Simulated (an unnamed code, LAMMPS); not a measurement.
## Finding the fault: Zn2+ PF6- in dimethyl sulfoxide and tetrahydrofuran and trimethyl phosphate at 330 K (145 atoms)

Program: the unnamed code. The cell: 29 C, 19 O, 5 P, 75 H, 4 S, 12 F and 1 Zn.

Input file input.yaml:

```yaml
crystal:
  lattice:
    - [11.87331, 0.0, 0.0]
    - [0.0, 11.87331, 0.0]
    - [0.0, 0.0, 11.87331]
  atoms:
    - { symbol: C, position: [0.55472, 0.88794, 0.96721] }
    - { symbol: O, position: [0.66462, 0.84945, 0.93609] }
    - { symbol: P, position: [0.7345, 0.77724, 0.02829] }
    - { symbol: O, position: [0.66522, 0.68748, 0.0912] }
    - { symbol: O, position: [0.84226, 0.73256, 0.95869] }
    - { symbol: C, position: [0.91308, 0.8236, 0.92566] }
    - { symbol: O, position: [0.78538, 0.87003, 0.11658] }
    - { symbol: C, position: [0.78274, 0.85061, 0.23594] }
    - { symbol: H, position: [0.5568, 0.88357, 0.06128] }
    - { symbol: H, position: [0.49165, 0.82422, 0.93672] }
    - { symbol: H, position: [0.53494, 0.97688, 0.9387] }
    - { symbol: H, position: [0.97424, 0.83013, 0.99742] }
    - { symbol: H, position: [0.9546, 0.79438, 0.85361] }
    - { symbol: H, position: [0.86455, 0.90036, 0.90235] }
    - { symbol: H, position: [0.77117, 0.92261, 0.28527] }
    - { symbol: H, position: [0.71332, 0.80144, 0.25967] }
    - { symbol: H, position: [0.86033, 0.81158, 0.26188] }
    - { symbol: C, position: [0.30894, 0.29074, 0.95074] }
    [... 121 atom lines left out ...]
    - { symbol: F, position: [0.30826, 0.95541, 0.82712] }
    - { symbol: F, position: [0.19174, 0.10231, 0.8138] }
    - { symbol: F, position: [0.11195, 0.92724, 0.79325] }
    - { symbol: F, position: [0.0782, 0.03912, 0.94971] }
    - { symbol: F, position: [0.17657, 0.87498, 0.96328] }
    - { symbol: Zn, position: [0.62947, 0.52463, 0.11503] }
kpoints:
  mp_grid: { grid: [1, 1, 1] }
hamiltonian:
  xc: pbe
  dispersion: d4
scf:
  occupations: { method: fermi_dirac, width: 2.0 }
  max_iter: 80
output:
  forces: true
```

Started as:

```console
$ dft run input.yaml --threads 8 --pin off --max-ram 15872MiB --backend cpu --events-out ev --progress --plain --runs-dir out
```

Numbers of over 12 decimals in the logs are rounded to 6 here.

What it wrote:

```text
band count auto-derived: 867, from the close of a first SCF at 370 (N_el = 450.0; filled up to band 225; 370 by the electrons, moments and atoms)
Engine: dft, aarch64-unknown-linux-gnu
Pseudopotentials: kind: paw
Pseudopotential: C, paw, valence charge 4, recommended cutoff 420 eV (normal), C.paw
Pseudopotential: O, paw, valence charge 6, recommended cutoff 420 eV (normal), O.paw
Pseudopotential: P, paw, valence charge 5, recommended cutoff 420 eV (normal), P.paw
Pseudopotential: H, paw, valence charge 1, recommended cutoff 420 eV (normal), H.paw
Pseudopotential: S, paw, valence charge 6, recommended cutoff 420 eV (normal), S.paw
Pseudopotential: F, paw, valence charge 7, recommended cutoff 420 eV (normal), F.paw
Pseudopotential: Zn, paw, valence charge 12, recommended cutoff 420 eV (normal), Zn.paw
[... 5 lines on functional and potentials left out ...]
Crystal: 145 atoms, lattice volume = 1673.846 Å³
Basis set: ecut = 420 eV, 32675 PW (Γ), exchange–correlation on 160×160×160 points (8 copies of the dense FFT grid, shifted against one another)
Bands: 370, of which v1, the nominal top of the filled ones, is band 225 counted from 1 (224 counted from 0)
Symmetry: 1 space group operations
Space group: P1 (ITA 1), of the structure as read, at distance tolerance 1.2e-4 Å
k-points: 1
[... 15 lines on functional and potentials left out ...]
Initial density: superposition of atomic densities (neutral atoms: chi_scale 0, normalization atom), corrected by the library's trained network
Initial wavefunctions: pseudopotential atomic-orbital guess
Functional: x = pbe(κ = 0.804, μ = 0.219515), c = pbe(β = 0.066725)
SCF iter   1: F=—  HF=-39745.828207 eV  |F-HF|=—  |Δ(HF+E_count)|=         —  Δρ=3.30e-2  dr2=3.09e1  ethr=1.77e-3  ⟨swp⟩=10.0  Hψ=1938  notcnv=0
preconditioner: auto → LDOS  [metal: Δε(μ)=4.151 eV  Ē_g=15.194 eV  σ=2.000 eV  W_gap=0.48  n_scr=304 (ndim 8)  ℏωp=18.6 eV  f_vac=0.285  D(μ)=16.19/eV (n_scr^D=80)  β→1.0]
SCF iter   2: F=—  HF=-39740.390375 eV  |F-HF|=—  |Δ(HF+E_count)|=    5.44e0  Δρ=9.27e-3  dr2=1.05e0  ethr=1.77e-3  ⟨swp⟩=2.0  Hψ=643  notcnv=0
SCF iter   3: F=—  HF=-39740.695365 eV  |F-HF|=—  |Δ(HF+E_count)|=   3.05e-1  Δρ=7.76e-3  dr2=6.83e-1  ethr=2.33e-4  ⟨swp⟩=5.0  Hψ=916  notcnv=0
SCF iter   4: F=—  HF=-39740.519781 eV  |F-HF|=—  |Δ(HF+E_count)|=   1.76e-1  Δρ=1.41e-3  dr2=1.95e-2  ethr=1.52e-4  ⟨swp⟩=2.0  Hψ=582  notcnv=0
SCF iter   5: F=—  HF=-39740.521172 eV  |F-HF|=—  |Δ(HF+E_count)|=   1.39e-3  Δρ=7.69e-4  dr2=8.59e-3  ethr=4.34e-6  ⟨swp⟩=4.0  Hψ=864  notcnv=0
SCF iter   6: F=—  HF=-39740.520774 eV  |F-HF|=—  |Δ(HF+E_count)|=   3.98e-4  Δρ=1.94e-4  dr2=6.29e-4  ethr=1.91e-6  ⟨swp⟩=2.0  Hψ=679  notcnv=0
SCF iter   7: F=—  HF=-39740.520828 eV  |F-HF|=—  |Δ(HF+E_count)|=   5.43e-5  Δρ=2.96e-5  dr2=1.84e-5  ethr=1.40e-7  ⟨swp⟩=5.0  Hψ=695  notcnv=0
SCF iter   8: F=—  HF=-39740.520868 eV  |F-HF|=—  |Δ(HF+E_count)|=   3.95e-5  Δρ=6.38e-6  dr2=8.14e-7  ethr=4.09e-9  ⟨swp⟩=5.0  Hψ=771  notcnv=0
SCF iter   9: F=—  HF=-39740.520868 eV  |F-HF|=—  |Δ(HF+E_count)|=   5.82e-7  Δρ=2.26e-6  dr2=1.10e-7  ethr=2.22e-11  ⟨swp⟩=7.0  Hψ=1632  notcnv=0
SCF iter  10: F=-39740.520868 eV  HF=-39740.520868 eV  |F-HF|=7.52e-9  |Δ(HF+E_count)|=   2.41e-8  Δρ=7.24e-7  dr2=7.50e-9  ethr=2.22e-11  ⟨swp⟩=4.0  Hψ=910  notcnv=0
SCF 1, on 370 bands, converged in 10 iterations: F = -39740.520868 eV; the run's SCF on all bands comes behind
  greatest PAW one-centre occupation: 0.972 electrons in one spin orbital (limit 2), on the Zn atom at site 144 (counted from 0), in its partial waves of l = 2
The result of the SCF on 370 bands, without a stress, told ahead of the SCF on all bands, whose result is the run's:
SCF converged after 10 iterations
Free energy (F): -39740.520868 eV
Harris-Foulkes:  -39740.520868 eV  (|F-HF|=7.52e-9)
Internal energy: -39512.544019 eV  (E = F + TS)
E sigma→0 (E₀):  -39626.532444 eV
[...]
--- Forces (eV/Å), atoms counted from 1 ---
  atom   1  C     -1.23993441     0.32685685     0.60004180
  atom   2  O      0.41032541     0.56554092    -1.64774885
  atom   3  P     -0.34914148    -0.44661741     0.56743226
  atom   4  O     -0.55181622     0.13751895     0.31670035
  atom   5  O     -0.43024107    -1.42525722    -0.31219090
  atom   6  C      0.66584900     1.01016344     1.00725080
  atom   7  O      0.25950056     1.13481014    -0.02089465
  atom   8  C      0.81654907    -0.47934412    -0.38603308
  atom   9  H     -0.56507743     0.30362967     0.35922787
  atom  10  H     -0.10081009     0.19855132    -0.09188753
  atom  11  H      0.26616434    -0.36940087    -0.10189922
  atom  12  H      0.09944760     0.57553406    -0.10909864
  atom  13  H      1.31791373    -0.67295371    -1.91046916
  atom  14  H      0.03047475     0.33966000     0.18951706
[...]
max |Σ_I F_I| component: 5.36e-5 eV/Å
--- Band table (eV) ---
  k-point 0: bands = ["-27.7291", "-27.4644", "-26.2131", "-25.5306", [... 354 levels ...], "10.3872", "10.4647", "10.4935", "10.5513", "10.5705", "10.6283", "10.6615", "10.7107", "10.7243", "10.7690", "10.7802", "10.8147"]
Of that result alone: the bands leave out some 9.247e-2 electrons a cell, over the threshold 1e-3 (by scf.eigensolver.empty_state_threshold): the first level above them, at 10.8571 eV, would hold 1.647e-2 of 2 at k-index 0, k = (0.0000, 0.0000, 0.0000) — in the run's first SCF, on fewer bands than the run's own 867
Bands: 867, of which v1, the nominal top of the filled ones, is band 225 counted from 1 (224 counted from 0)
Initial density: handed on by an earlier stage of this run
iter 1 solved again at ethr=3.32e-6 eV; its pass at ethr=3.10e-3 eV (dr2=1.49e-2 eV) is discarded
SCF iter   1: F=—  HF=-39742.150077 eV  |F-HF|=—  |Δ(HF+E_count)|=         —  Δρ=7.18e-4  dr2=1.49e-2  ethr=3.32e-6  ⟨swp⟩=4.0  Hψ=6969  notcnv=0
preconditioner: auto → LDOS  [insulator: Δε(μ)=4.547 eV  Ē_g=24.297 eV  σ=2.000 eV  W_gap=0.51  n_scr=304 (ndim 8)  ℏωp=18.0 eV  f_vac=0.182  D(μ)=15.00/eV (n_scr^D=56)  ε∞_Penn≈1.5  β→1.0]
SCF iter   2: F=—  HF=-39742.147734 eV  |F-HF|=—  |Δ(HF+E_count)|=   2.34e-3  Δρ=3.77e-4  dr2=1.29e-3  ethr=3.32e-6  ⟨swp⟩=3.0  Hψ=1097  notcnv=0
SCF iter   3: F=—  HF=-39742.147531 eV  |F-HF|=—  |Δ(HF+E_count)|=   2.03e-4  Δρ=1.91e-4  dr2=3.97e-4  ethr=2.86e-7  ⟨swp⟩=2.0  Hψ=1176  notcnv=0
SCF iter   4: F=—  HF=-39742.147409 eV  |F-HF|=—  |Δ(HF+E_count)|=   1.22e-4  Δρ=5.89e-5  dr2=4.06e-5  ethr=8.82e-8  ⟨swp⟩=2.0  Hψ=1217  notcnv=0
SCF iter   5: F=—  HF=-39742.147507 eV  |F-HF|=—  |Δ(HF+E_count)|=   9.77e-5  Δρ=9.85e-6  dr2=1.99e-6  ethr=9.02e-9  ⟨swp⟩=2.0  Hψ=1202  notcnv=0
SCF iter   6: F=—  HF=-39742.147507 eV  |F-HF|=—  |Δ(HF+E_count)|=   2.51e-7  Δρ=2.86e-6  dr2=1.55e-7  ethr=4.42e-10  ⟨swp⟩=3.0  Hψ=1912  notcnv=0
SCF iter   7: F=-39742.147507 eV  HF=-39742.147507 eV  |F-HF|=4.66e-10  |Δ(HF+E_count)|=   2.26e-7  Δρ=5.85e-7  dr2=6.95e-9  ethr=2.22e-11  ⟨swp⟩=13.0  Hψ=2944  notcnv=0
SCF 2 converged in 7 iterations: F = -39742.147507 eV  dr2 = 6.95e-9
SCF converged after 17 iterations (10 of them on 370 bands)
Free energy (F): -39742.147507 eV
Harris-Foulkes:  -39742.147507 eV  (|F-HF|=4.66e-10)
Internal energy: -39503.334694 eV  (E = F + TS)
E sigma→0 (E₀):  -39622.741101 eV
Entropy (-TS):   -238.812813 eV (-1646.985 meV/atom)
Fermi energy:    1.203324 eV
--- Per-component energies (eV) ---
  E_band       = -3900.389681
  E_kinetic    = 10532.141020
  E_local      = -46007.678277  (includes V_loc(G=0)·N_el)
  E_nonlocal   = 3612.226196
  E_hartree    = 18206.602366
  E_xc         = -5234.243730
  E_vxc        = -6282.045080  (∫ρ·V_xc dr)
  E_paw        = -15404.267889  (= ΣΔE_a)
  E_vpaw       = -2168.213897  (= ΣTr[D̂ρ^β])
  E_aug_tail   = -0.028931  (compensation charges beyond the density's cutoff)
  E_ewald      = -5200.432793
  E_disp       = -7.652656  (pairwise vdW)
  E_smearing   = -238.812813  (= −TS)
  E_closure    = -0.000000  (closes the sum)
  Σ components = -39742.147507   (vs F -39742.147507, Δ=0.00e0)
--- Forces (eV/Å), atoms counted from 1 ---
[...]
atom  12  H      0.12871421     0.58149311    -0.08812310
  atom  13  H      1.33855412    -0.68383533    -1.93188306
  atom  14  H      0.01675252     0.36472143     0.18398333
[...]
atom 144  F      0.50883442    -1.23541919     0.79526388
  atom 145  Zn     0.50756248     1.32066165     0.68753334
  max |Σ_I F_I| component: 5.33e-5 eV/Å
--- Band table (eV) ---
  k-point 0: bands = ["-27.7400", "-27.4730", "-26.2249", "-25.5419", [... 851 levels ...], "28.1437", "28.1533", "28.1857", "28.2380", "28.2587", "28.2753", "28.3101", "28.3240", "28.3519", "28.3812", "28.4257", "28.4523"]
```

Run time: 40 s. Hardware: 8 threads of Arm Neoverse V2, shared host; peak memory 3.7 GiB.

Against a sound run (Kohn-Sham DFT, PBE+D4, PAW (set soft_2), plane waves):

* r.m.s. difference of force components: 852.8 meV/Å
* longest difference of force vectors: 4479 meV/Å
* force difference over r.m.s. force: 90.31 %

Q: Name the fault and the fix.

A smearing of electronvolts: scf.occupations.method = "fermi_dirac" and scf.occupations.width = 2.0.

The fix is to set scf.occupations.method back to "fixed" and take out scf.occupations.width.

The run converged all the same, so the exit status doesn't show the fault.

[Logs are printed without paths, hosts, clocks, repeated set-up lines and the standing remarks that a program may print on its own settings, such as how far it seeks lower states.]

[Hosts, paths, dates, database ids (printed as entryN), source tags and the programs' standing remarks are cut or masked in the printed files.]
